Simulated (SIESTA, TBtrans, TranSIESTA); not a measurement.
# W chain with one bond drawn out by 0.9 Å: electron transport, part 3 of 3

How does W chain with one bond drawn out by 0.9 Å carry current as the voltage rises? The current runs along the third cell vector; the first and last atoms are layers of the leads.

SIESTA 5.4.2, TranSIESTA 5.4.2 and TBtrans 5.4.2; PBE, numerical atomic orbitals (DZP), PseudoDojo norm-conserving files converted to PSML; Green functions with half-infinite leads (the session's first sound run).

So far, transmission at the Fermi level: step 4 (transmission at zero bias) 2.02; step 6 (bias -0.3 V) 1.99; step 8 (bias -0.6 V) 1.93; step 11 (bias -0.9 V) 1.87.

### 14. The electrode run with other settings

This step: PBE0 asked for; the program keeps three quarters of PBE exchange and adds no exact exchange, numerical atomic orbitals (DZP), PseudoDojo norm-conserving files converted to PSML; periodic bulk run (SIESTA 5.4.2).

System of this step: principal layer of the lead. The cell holds 4 atoms: 4 W. Cell: a = 9.000 Å, b = 9.000 Å, c = 9.000 Å, α = 90.0°, β = 90.0°, γ = 90.0°. Vacuum lies along a and b. The structure's axis is c.

ELEC.fdf reads:

```
SystemLabel ELEC
NumberOfAtoms 4
NumberOfSpecies 1
%block ChemicalSpeciesLabel
  1 74 W
%endblock ChemicalSpeciesLabel
LatticeConstant 1.0 Ang
%block LatticeVectors
  9.000000 0.000000 0.000000
  0.000000 9.000000 0.000000
  0.000000 0.000000 9.000000
%endblock LatticeVectors
AtomicCoordinatesFormat Ang
%block AtomicCoordinatesAndAtomicSpecies
  4.500000 4.500000 1.125000 1
  4.500000 4.500000 3.375000 1
  4.500000 4.500000 5.625000 1
  4.500000 4.500000 7.875000 1
%endblock AtomicCoordinatesAndAtomicSpecies
XC.Functional GGA
XC.Authors PBE0
PAO.BasisSize DZP
PAO.EnergyShift 0.01 Ry
PAO.SplitNorm 0.15
Mesh.Cutoff 300 Ry
ElectronicTemperature 300 K
Spin non-polarized
MaxSCFIterations 50
SCF.MustConverge true
SCF.DM.Tolerance 0.0001
SCF.H.Tolerance 0.001 eV
SCF.Mixer.Method Pulay
SCF.Mixer.Weight 0.1
SCF.Mixer.History 10
WriteMullikenPop 1
%block kgrid.MonkhorstPack
  1 0 0 0.0
  0 1 0 0.0
  0 0 34 0.0
%endblock kgrid.MonkhorstPack
Diag.ParallelOverK true
TS.HS.Save true
```

The run is started by

```bash
> OMP_NUM_THREADS=1 mpirun -n 2 siesta ELEC.fdf > main.v0.lead.out
```

Elapsed: 12 s, on 2 MPI ranks of Intel Xeon Platinum 8559C (Emerald Rapids), shared host; peak memory 0.46 GiB.

The run finished. A setting was moved off its sound value on purpose, so it serves as a test and not as the result.

The fault put into the input: a hybrid functional that the program lacks (xc = "PBE0").

The program accepts the name PBE0 as a GGA: it keeps three quarters of PBE's exchange and adds no exact exchange, so the exchange is simply too weak. A semilocal functional has to be chosen.

### 15. The junction at zero bias, case PBE0 asked for

This step: PBE0 asked for; the program keeps three quarters of PBE exchange and adds no exact exchange, numerical atomic orbitals (DZP), PseudoDojo norm-conserving files converted to PSML; open system by non-equilibrium Green functions (TranSIESTA 5.4.2).

System of this step: W chain with one bond drawn out by 0.9 Å. The cell holds 12 atoms: 12 W. Cell: a = 9.000 Å, b = 9.000 Å, c = 27.900 Å, α = 90.0°, β = 90.0°, γ = 90.0°. Regions: left electrode layer, 4 atoms (4 W); scattering region, 4 atoms (4 W); right electrode layer, 4 atoms (4 W). Vacuum lies along a and b. The structure's axis is c.

Changed here: PBE0 asked for. The pseudopotentials stay those of the first functional, a mismatch that the program tolerates. The electrode was run again at this level first.

DEV.fdf reads:

```
SystemLabel DEV
NumberOfAtoms 12
NumberOfSpecies 1
%block ChemicalSpeciesLabel
  1 74 W
%endblock ChemicalSpeciesLabel
LatticeConstant 1.0 Ang
%block LatticeVectors
  9.000000 0.000000 0.000000
  0.000000 9.000000 0.000000
  0.000000 0.000000 27.900000
%endblock LatticeVectors
AtomicCoordinatesFormat Ang
%block AtomicCoordinatesAndAtomicSpecies
  4.500000 4.500000 1.125000 1
  4.500000 4.500000 3.375000 1
  4.500000 4.500000 5.625000 1
  4.500000 4.500000 7.875000 1
  4.500000 4.500000 10.125000 1
  4.500000 4.500000 12.375000 1
  4.500000 4.500000 15.525000 1
  4.500000 4.500000 17.775000 1
  4.500000 4.500000 20.025000 1
  4.500000 4.500000 22.275000 1
  4.500000 4.500000 24.525000 1
  4.500000 4.500000 26.775000 1
%endblock AtomicCoordinatesAndAtomicSpecies
XC.Functional GGA
XC.Authors PBE0
PAO.BasisSize DZP
PAO.EnergyShift 0.01 Ry
PAO.SplitNorm 0.15
Mesh.Cutoff 300 Ry
ElectronicTemperature 300 K
Spin non-polarized
MaxSCFIterations 50
SCF.MustConverge true
SCF.DM.Tolerance 0.002
SCF.H.Tolerance 0.03 eV
TS.SCF.DM.Tolerance 0.0001
TS.SCF.H.Tolerance 2.205e-04 Ry
SCF.Mixer.Method Pulay
SCF.Mixer.Weight 0.1
SCF.Mixer.History 10
WriteMullikenPop 1
%block kgrid.MonkhorstPack
  1 0 0 0.0
  0 1 0 0.0
  0 0 6 0.0
%endblock kgrid.MonkhorstPack
%block TS.Elecs
  Left
  Right
%endblock TS.Elecs
%block TS.Elec.Left
  HS ELEC.TSHS
  chemical-potential Left
  semi-inf-direction -A3
  electrode-position 1
  bulk true
  Eta 0.0001 eV
  Out-of-core true
  tbt.Out-of-core false
%endblock TS.Elec.Left
%block TS.Elec.Right
  HS ELEC.TSHS
  chemical-potential Right
  semi-inf-direction +A3
  electrode-position end -1
  bulk true
  Eta 0.0001 eV
  Out-of-core true
  tbt.Out-of-core false
%endblock TS.Elec.Right
%block TS.ChemPots
  Left
  Right
%endblock TS.ChemPots
%block TS.ChemPot.Left
  mu V/2
  contour.eq
    begin
      C-Left
      T-Left
    end
%endblock TS.ChemPot.Left
%block TS.Contour.C-Left
  part circle
  from -100.0 eV + V/2 to -10 kT + V/2
  points 40
  method g-legendre
%endblock TS.Contour.C-Left
%block TS.Contour.T-Left
  part tail
  from prev to inf
  points 10
  method g-fermi
%endblock TS.Contour.T-Left
%block TS.ChemPot.Right
  mu -V/2
  contour.eq
    begin
      C-Right
      T-Right
    end
%endblock TS.ChemPot.Right
%block TS.Contour.C-Right
  part circle
  from -100.0 eV - V/2 to -10 kT - V/2
  points 40
  method g-legendre
%endblock TS.Contour.C-Right
%block TS.Contour.T-Right
  part tail
  from prev to inf
  points 10
  method g-fermi
%endblock TS.Contour.T-Right
TS.Elecs.Neglect.Principal true
TS.Contours.Eq.Pole 2.5 eV
%block TS.Contours.nEq
  neq
%endblock TS.Contours.nEq
%block TS.Contour.nEq.neq
  part line
  from -|V|/2 - 5 kT to |V|/2 + 5 kT
  delta 0.02 eV
  method mid-rule
%endblock TS.Contour.nEq.neq
SaveElectrostaticPotential true
DM.UseSaveDM true
SolutionMethod transiesta
TS.Voltage 0 eV
TS.SCF.dQ.Converge false
TS.Contours.nEq.Eta 0.005 eV
```

The run is started by

```bash
> OMP_NUM_THREADS=1 mpirun -n 2 siesta DEV.fdf > main.v0.scf0.out
```

The job ended after 66 s (2 MPI ranks; peak memory 0.77 GiB).

The run finished; it serves as a test, and its numbers are not taken as the result.

Side by side:

```
                            quantity  this run  sound run  difference
excess charge of the open region (e)    0.0105    0.00616     0.00434
```

### 16. Transmission at zero bias, case PBE0 asked for

This step: PBE0 asked for; the program keeps three quarters of PBE exchange and adds no exact exchange, numerical atomic orbitals (DZP), PseudoDojo norm-conserving files converted to PSML; open system by non-equilibrium Green functions (TBtrans 5.4.2).

TBT.fdf reads:

```
TS.Voltage 0 eV
%block TBT.k
  1 0 0 0.0
  0 1 0 0.0
  0 0 1 0.0
%endblock TBT.k
%block TBT.Contour.line
  from -2.0125 eV to 2.0125 eV
  delta 0.025 eV
  method mid-rule
%endblock TBT.Contour.line
TBT.T.Bulk true
TBT.DOS.Gf true
TBT.T.Eig 3
TBT.Elecs.Eta 0.0001 eV
TBT.DOS.A true
TBT.Current.Orb true
%include DEV.fdf
```

The run is started by

```bash
> OMP_NUM_THREADS=1 mpirun -n 2 tbtrans TBT.fdf > main.v0.tbt0.out
```

Wall time 5.2 s (2 MPI ranks); peak memory 0.2 GiB.

The run finished; it serves as a test, and its numbers are not taken as the result.

The two runs compared:

```
                       quantity   this run  sound run  difference
transmission at the Fermi level     2.1905     2.0155       0.175
      open channels of the lead     5.9976     5.9976      2.1e-5
               conductance (G₀)     2.1872     2.0133       0.174
             thermopower (μV/K)  -0.069743    0.21924      -0.289
```

The thermopower changes sign: -0.0697 μV/K against 0.219 μV/K.

### 17. What came out

```json
{
  "conductance, first run": "2.01 G₀",
  "current at -0.9 V, first run": "-126 μA"
}
```

What this shows: The junction conducts 2.01 G0 at zero bias and carries -126 μA at -0.9 V. The junction passes 34 % of what the lead's channels allow. At -0.9 V the self-consistent current is 0.93 times what the zero-bias transmission gives. The geometry stands as built, unrelaxed; at zero bias the first case bears forces up to 1.2 eV/Å on atoms away from the electrode layers. No spin polarisation was allowed, although thin structures of W can carry moments. The leads are evenly spaced chains of single atoms, an idealisation: real ones can dimerise or buckle, and some carry moments. Spin-orbit coupling is left out. Of the session's 15 records, 2 are not shown: repeated electrode runs and relaxations, cycles of the same form as earlier ones, some side tests of settings, or summaries that rest on unsound runs.

[Logs are printed without paths, hosts, clocks, repeated set-up lines and the standing remarks that a program may print on its own settings, such as how far it seeks lower states.]

[Hosts, paths, dates, database ids (printed as entryN), source tags and the programs' standing remarks are cut or masked in the printed files.]
